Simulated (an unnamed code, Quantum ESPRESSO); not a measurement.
# Mode couplings of AlCd in the L10 ordering in a second program

Wanted: phonons, linewidths and couplings of AlCd in the L10 ordering from a second program. The first relaxation steps of the session are not shown, so no cell shown is the starting entry, unless a step says so.

Method: DFT PBE, scalar-relativistic, plane waves, PAW, in the first sound run; inputs show where later runs differ, in the unnamed code and Quantum ESPRESSO 7.5.

This is a report of a sequence of runs, with most program output left out.

The structure was built from a prototype and need not be the compound's stable phase.

## 1. The cell after earlier relaxation steps

Symmetry: P4/mmm, No. 123, tetragonal system. The conventional cell has a = 3.058 Å, b = 3.058 Å, c = 4.287 Å, α = 90.00°, β = 90.00°, γ = 90.00°. Nearest to Al lie 8 Cd at 3.04 Å and 4 Al at 3.06 Å. Nearest to Cd lie 8 Al at 3.04 Å and 4 Cd at 3.06 Å. Farther neighbours are not listed.

## 2. Relaxing tightly for phonons

Residual forces and stress shift phonon frequencies, so the cell is relaxed again, with tight thresholds and the mesh and smearing of this input. Earlier relaxation steps are not shown.

File input.yaml:

```yaml
crystal:
  lattice:
    - [3.0575530096, 0.0, 0.0]
    - [0.0, 3.0575530096, 0.0]
    - [0.0, 0.0, 4.286884107]
  atoms:
    - { symbol: Al, position: [0.0, 0.0, 0.0] }
    - { symbol: Cd, position: [0.5, 0.5, 0.5] }
kpoints:
  mp_grid: { grid: [10, 10, 8] }
hamiltonian:
  xc: pbe
scf:
  occupations: { method: methfessel_paxton, width: 0.2 }
output:
  forces: true
  stress: true
  eigenvalues: true
relax:
  adjacent_minimum: "off"
  f_tol: 0.001
  max_steps: 60
  cell: { stress_tol: 0.01 }
```

Command:

```bash
$ dft run input.yaml --threads 4 --pin off --max-ram 8192MiB --backend cpu --events-out ev --progress --plain --runs-dir out
```

The job ended after 4.6 s (4 threads of Arm Neoverse V1, shared host; peak memory 0.38 GiB; 17 s of CPU time).

Relaxation path:

```
step  energy less that of the first step (eV)  largest force component (eV/Å)  pressure (GPa)  volume (Å³)
   1                                   0.0000                          0.0000            0.05        40.08
   2                                   0.0000                          0.0000            0.00        40.12
   3                                   0.0000                          0.0000           -0.02        40.15
   4                                   0.0000                          0.0000            0.00        40.14
   5                                  -0.0001                          0.0000            0.00        40.14
```

The log counts 1 steps on a newly chosen plane-wave basis, not all of them marked here; energy and pressure can jump at such steps.

| conventional cell, symmetrised | before | after | change |
| --- | --- | --- | --- |
| a (Å) | 3.058 | 3.065 | +0.2 % |
| b (Å) | 3.058 | 3.065 | +0.2 % |
| c (Å) | 4.287 | 4.273 | -0.3 % |
| volume (Å³/atom) | 20.04 | 20.07 | +0.2 % |

The relaxed structure:

```
Al Cd
1.0
     3.06496    0.00000    0.00000
     0.00000    3.06496    0.00000
     0.00000    0.00000    4.27319
Al Cd
1 1
Direct
  0.00000 0.00000 0.00000
  0.50000 0.50000 0.50000
```

Numbers from this step:

```yaml
pressure: -0.001201 GPa
volume_per_atom: 20.07 Å³
metallic_on_mesh: yes
gap_on_the_k_mesh: 0 eV
```

The largest force is now zero by symmetry and the largest stress component 0.0026 GPa.

## 3. Ground state with pw.x

ph.x needs a tightly converged ground state on the same k mesh; the cell is that of the step before.

This step: DFT PBE, scalar-relativistic, plane waves, GBRV ultrasoft pseudopotentials (Quantum ESPRESSO 7.5).

File pw.in:

```
&CONTROL
  calculation = 'scf'
  prefix      = 'x'
  outdir      = './tmp'
  pseudo_dir  = './pseudo'
  tprnfor     = .true.
  tstress     = .true.
/
&SYSTEM
  ibrav       = 6
  celldm(1)   = 5.79193047
  celldm(3)   = 1.39420855
  nat         = 2
  ntyp        = 2
  ecutwfc     = 45.0
  ecutrho     = 360.0
  occupations = 'smearing'
  smearing    = 'mp'
  degauss     = 0.01469973
  nbnd        = 17
/
&ELECTRONS
  conv_thr    = 1.0d-11
  mixing_beta = 0.5
/
ATOMIC_SPECIES
 Al     26.9815  Al.upf
 Cd    112.4140  Cd.upf
ATOMIC_POSITIONS crystal
 Al     0.000000000   0.000000000   0.000000000
 Cd     0.500000000   0.500000000   0.500000000
K_POINTS automatic
 8 8 6 0 0 0
```

Command:

```bash
$ OMP_NUM_THREADS=1 mpirun -n 4 pw.x -nk 4 -in pw.in > pw.x.log
```

This step gave:

* pressure: 0.2210 GPa

With these potentials, mesh and smearing the cell is at 0.22 GPa.

## 4. Second program, linear response: Methfessel–Paxton smearing of 0.2 eV

ph.x gives each mode's frequency and linewidth; λ of a mode follows from Gaussian double-delta sums over the k mesh, here at four widths.

File ph.in:

```
phonons and couplings
&INPUTPH
  prefix          = 'x'
  outdir          = './tmp'
  tr2_ph          = 1.0d-15
  fildyn          = 'x.dyn'
  fildvscf        = 'dvscf'
  ldisp           = .true.
  nq1             = 2
  nq2             = 2
  nq3             = 2
  electron_phonon = 'simple'
  el_ph_ngauss    = 0
  el_ph_sigma     = 0.00734986
  el_ph_nsigma    = 4
  alpha_mix(1)    = 0.5
  amass(1)        = 26.9815
  amass(2)        = 112.414
/
```

Command:

```bash
$ OMP_NUM_THREADS=1 mpirun -n 4 ph.x -nk 4 -in ph.in > ph.x.log
```

Numbers from this step:

```
highest frequency, solved or plainly interpolated : 222.6 cm⁻¹
omega log against width                           : 18.05, 13.05, 11.99, 11.93 meV, at widths 0.1 to 0.4 eV
```

As ph.x prints them, no sum rule imposed; at the zone centre the sum is no linewidth. Double-delta sums:

```csv
q1,q2,q3,star,mode,omega (meV),"lambda_q, sigma 0.1 eV","lambda_q, sigma 0.2 eV","lambda_q, sigma 0.3 eV","lambda_q, sigma 0.4 eV",half width at sigma 0.2 (meV)
0,0,0,1,1,-0.371,0,0,0,0,4.14e-5
0,0,0,1,2,0.3087,0,0,0,0,0
0,0,0,1,3,0.3087,0,0,0,0,0
0,0,0,1,4,13.79,0,0.0021,0.0234,0.0492,5.79e-4
0,0,0,1,5,13.79,0,0.0021,0.0234,0.0492,5.79e-4
0,0,0,1,6,25.97,0.0079,0.0236,0.0179,0.0179,0.02242
0,0,0.5,1,1,3.269,0.0013,0.1699,0.2479,0.2326,0.002564
0,0,0.5,1,2,3.269,0.0013,0.1699,0.2479,0.2326,0.002564
0,0,0.5,1,3,7.833,6.00e-4,0.1033,0.2205,0.2482,0.008933
0,0,0.5,1,4,7.833,6.00e-4,0.1033,0.2205,0.2482,0.008933
0,0,0.5,1,5,12.79,0,0,0.0059,0.0339,0
0,0,0.5,1,6,27.6,0,0,0.0026,0.0151,0
0,0.5,0,2,1,6.15,1.00e-4,0.0038,0.0107,0.0158,2.07e-4
0,0.5,0,2,2,10.01,0.0212,0.0629,0.0476,0.04,0.008892
0,0.5,0,2,3,13.56,4.00e-4,0.018,0.038,0.0484,0.004673
0,0.5,0,2,4,15.3,0.4673,0.2215,0.1588,0.1272,0.07316
0,0.5,0,2,5,20.62,0.0608,0.1899,0.147,0.1182,0.1139
0,0.5,0,2,6,23.03,1.224,0.6656,0.5072,0.4252,0.498
0,0.5,0.5,2,1,2.326,0,0,0,0,0.004921
0,0.5,0.5,2,2,3.768,0.1858,0.3733,0.3202,0.2511,0.007486
0,0.5,0.5,2,3,10.68,0.0187,0.0211,0.0207,0.0261,0.003391
0,0.5,0.5,2,4,13.19,1.00e-4,0.0085,0.0129,0.0125,0.002109
0,0.5,0.5,2,5,25.17,0.1622,0.1607,0.1291,0.113,0.1435
0,0.5,0.5,2,6,25.79,4.00e-4,0.0153,0.0196,0.0234,0.01435
0.5,0.5,0,1,1,6.543,0.0028,0.1119,0.1308,0.1168,0.006741
0.5,0.5,0,1,2,9.651,0.0459,0.134,0.1407,0.1212,0.01762
0.5,0.5,0,1,3,9.651,0.0459,0.134,0.1407,0.1212,0.01762
0.5,0.5,0,1,4,20.18,0.0012,0.0475,0.055,0.0464,0.02725
0.5,0.5,0,1,5,22.99,0.2668,0.2077,0.1435,0.1175,0.1549
0.5,0.5,0,1,6,22.99,0.2668,0.2077,0.1435,0.1175,0.1549
0.5,0.5,0.5,1,1,9.233,0.0014,0.046,0.055,0.0475,0.005542
0.5,0.5,0.5,1,2,14.06,0.0013,0.0344,0.052,0.0569,0.009595
0.5,0.5,0.5,1,3,14.06,0.0013,0.0344,0.052,0.0569,0.009595
0.5,0.5,0.5,1,4,17.68,0.0103,0.3686,0.4746,0.4288,0.1626
0.5,0.5,0.5,1,5,17.68,0.0103,0.3686,0.4746,0.4288,0.1626
0.5,0.5,0.5,1,6,19.82,0,0.0192,0.0615,0.0815,0.01067
```

Mean over the q mesh without its centre; few wavevectors enter, so none of the widths can be taken as converged. Coupling constant λ, lambda against Gaussian width:

| Gaussian width (eV) | coupling constant λ, lambda |
| --- | --- |
| 0.100 | 0.706 |
| 0.200 | 0.820 |
| 0.300 | 0.813 |
| 0.400 | 0.736 |

λ runs from 0.706 at 0.1 eV to 0.736 at 0.4 eV.

## 5. Coupling and resistivity: Methfessel–Paxton smearing of 0.2 eV

The cheapest meshes give a first estimate and the cost of a run.

This step: DFT PBE, scalar-relativistic, plane waves, PAW (unnamed code).

File input.yaml:

```yaml
crystal:
  lattice:
    - [3.0649576125, 0.0, 0.0]
    - [0.0, 3.0649576125, 0.0]
    - [0.0, 0.0, 4.2731901178]
  atoms:
    - { symbol: Al, position: [0.0, 0.0, 0.0] }
    - { symbol: Cd, position: [0.5, 0.5, 0.5] }
kpoints:
  mp_grid: { grid: [6, 6, 4] }
hamiltonian:
  xc: pbe
scf:
  occupations: { method: methfessel_paxton, width: 0.2 }
output:
  eigenvalues: true
phonons:
  method: dfpt
  qmesh: [2, 2, 2]
  temperatures: { t_max: 1000, t_step: 50 }
  qpath:
    path:
      - [[0.0, 0.0, 0.0], [0.0, 0.5, 0.0], [0.5, 0.5, 0.0], [0.0, 0.0, 0.0], [0.0, 0.0, 0.5], [0.0, 0.5, 0.5], [0.5, 0.5, 0.5], [0.0, 0.0, 0.5]]
      - [[0.0, 0.5, 0.0], [0.0, 0.5, 0.5]]
      - [[0.5, 0.5, 0.0], [0.5, 0.5, 0.5]]
    npoints: 10
  electrical_resistivity:
    mesh: [8, 8, 8]
    temperatures: [20.0, 50.0, 77.0, 100.0, 150.0, 200.0, 300.0, 400.0, 600.0, 800.0]
  electron_occupations: "off"
```

Command:

```bash
$ dft run input.yaml --threads 4 --pin off --max-ram 8192MiB --backend cpu --events-out ev --progress --plain --runs-dir out
```

It took 22 s on 4 threads; peak memory 0.46 GiB.

The run ended with an error.

The program's message: “electrical resistivity: the mode of lowest frequency at the wavevector [0.0000, 0.0000, 0.1250] is imaginary, -3.40 cm⁻¹ (written negative): every mode at the wavevectors of the force constants' own s …”

The run stops because a mode is imaginary on the scattering mesh, where no scattering rate is defined; denser k meshes, other smearings and, between solved wavevectors, finer q meshes show whether the instability is real.

## 6. Ground state with pw.x

This step: DFT PBE, scalar-relativistic, plane waves, GBRV ultrasoft pseudopotentials (Quantum ESPRESSO 7.5).

Edit pw.in of step 3 so:

```diff
@@ -32,2 +32,2 @@
 K_POINTS automatic
- 8 8 6 0 0 0
+ 10 10 8 0 0 0
```

The mesh is denser.

Command:

```bash
$ OMP_NUM_THREADS=1 mpirun -n 4 pw.x -nk 4 -in pw.in > pw.x.log
```

Numbers from this step:

* pressure: 0.164 GPa

With these potentials, mesh and smearing the cell is at 0.16 GPa.

## 7. Second program, linear response: Methfessel–Paxton smearing of 0.2 eV (run 2)

ph.in is that of step 4.

Command:

```bash
$ OMP_NUM_THREADS=1 mpirun -n 4 ph.x -nk 4 -in ph.in > ph.x.log
```

This step gave:

* highest frequency, solved or plainly interpolated: 204.1 cm⁻¹

As ph.x prints them, no sum rule imposed; at the zone centre the sum is no linewidth. Double-delta sums:

```csv
q1,q2,q3,star,mode,omega (meV),"lambda_q, sigma 0.1 eV","lambda_q, sigma 0.2 eV","lambda_q, sigma 0.3 eV","lambda_q, sigma 0.4 eV",half width at sigma 0.2 (meV)
0,0,0,1,1,-0.362,0,0,0,0,0
0,0,0,1,2,0.3509,0,0,0,0,4.14e-5
0,0,0,1,3,0.3509,0,0,0,0,4.14e-5
0,0,0,1,4,13.08,0.2481,0.2123,0.1843,0.1658,0.05223
0,0,0,1,5,13.08,0.2481,0.2123,0.1843,0.1658,0.05223
0,0,0,1,6,25.31,0,0,9.00e-4,0.0072,0
0,0,0.5,1,1,3.331,1.059,1.313,1.207,1.104,0.02097
0,0,0.5,1,2,3.331,1.059,1.313,1.207,1.104,0.02097
0,0,0.5,1,3,8.008,0.4502,0.7404,0.7399,0.6463,0.06832
0,0,0.5,1,4,8.008,0.4502,0.7404,0.7399,0.6463,0.06832
0,0,0.5,1,5,11.66,0.0123,0.1781,0.2344,0.2272,0.03482
0,0,0.5,1,6,23.86,0.032,0.2068,0.2259,0.193,0.1694
0,0.5,0,2,1,5.932,0.05,0.037,0.0339,0.0344,0.001861
0,0.5,0,2,2,9.741,0.3087,0.1317,0.0851,0.0667,0.01799
0,0.5,0,2,3,13.49,0.0198,0.0175,0.026,0.0333,0.004591
0,0.5,0,2,4,15.27,0.0213,0.0284,0.0326,0.0342,0.009512
0,0.5,0,2,5,21.21,0.1578,0.1021,0.1056,0.102,0.06609
0,0.5,0,2,6,21.57,0.0611,0.1494,0.1667,0.1595,0.09996
0,0.5,0.5,2,1,-4.019,-1.386,-1.094,-0.9097,-0.7666,0.02543
0,0.5,0.5,2,2,4.193,0.3493,0.2099,0.1772,0.1728,0.005294
0,0.5,0.5,2,3,10.52,0.0032,0.0053,0.0104,0.0136,8.27e-4
0,0.5,0.5,2,4,13.5,0.0171,0.0111,0.0084,0.0073,0.002936
0,0.5,0.5,2,5,22.3,0.2913,0.229,0.191,0.1679,0.1638
0,0.5,0.5,2,6,24.75,0.1981,0.1344,0.1135,0.104,0.1184
0.5,0.5,0,1,1,6.958,0,0.0011,0.0126,0.0273,8.27e-5
0.5,0.5,0,1,2,9.909,0.1125,0.0642,0.0532,0.0514,0.009057
0.5,0.5,0,1,3,9.909,0.1125,0.0642,0.0532,0.0514,0.009057
0.5,0.5,0,1,4,20.92,0,3.00e-4,0.0035,0.0083,1.65e-4
0.5,0.5,0,1,5,22.82,1.151,0.4231,0.2882,0.2331,0.317
0.5,0.5,0,1,6,22.82,1.151,0.4231,0.2882,0.2331,0.317
0.5,0.5,0.5,1,1,9.269,0.0021,0.0591,0.0769,0.0715,0.00732
0.5,0.5,0.5,1,2,14.2,7.00e-4,0.019,0.0315,0.0332,0.0055
0.5,0.5,0.5,1,3,14.2,7.00e-4,0.019,0.0315,0.0332,0.0055
0.5,0.5,0.5,1,4,19.23,0.0084,0.1906,0.242,0.238,0.1014
0.5,0.5,0.5,1,5,19.23,0.0084,0.1906,0.242,0.238,0.1014
0.5,0.5,0.5,1,6,20.46,0.0015,0.0361,0.0566,0.0614,0.02171
```

For the highest frequency, solved or plainly interpolated, step 4 gave 223 cm⁻¹; this run, with k-mesh 10×10×8, gives 204 cm⁻¹ (-8 %).

## 8. Summary of results

| Property | Result |
| --- | --- |
| phonon run of the rows without a label of their own | PBE, q 2×2×2, k 10×10×8 |
| coupling λ by Gaussian sums at 0.2 eV, Quantum ESPRESSO, GBRV, cutoff 612 eV, q 2×2×2, k 8×8×6 | 0.820 |

In words: In the run with Methfessel–Paxton smearing of 0.2 eV: a mode at q = (0, 0.5, 0.5) is imaginary, 32.4i cm⁻¹, so the lattice is unstable on these meshes and at this level, and no λ is read from its Gaussian sums. ph.x sets λ to zero for modes under 20 cm⁻¹, so its total leaves out the softest modes of this crystal and is too low. Under gradient-corrected functionals ph.x can misplace modes where the density is low; no frozen-phonon run checks these frequencies. In the last run that gave them, λ from the Gaussian sums is steady within 16 % between widths of 0.1 and 0.4 eV; these sums hold few wavevectors and leave out the zone centre. The structure was built by hand as an ordered model, and its stability against other phases was not tested.

[Logs are printed without paths, hosts, clocks, repeated set-up lines and the standing remarks that a program may print on its own settings, such as how far it seeks lower states.]

[Hosts, paths, dates, database ids (printed as entryN), source tags and the programs' standing remarks are cut or masked in the printed files.]
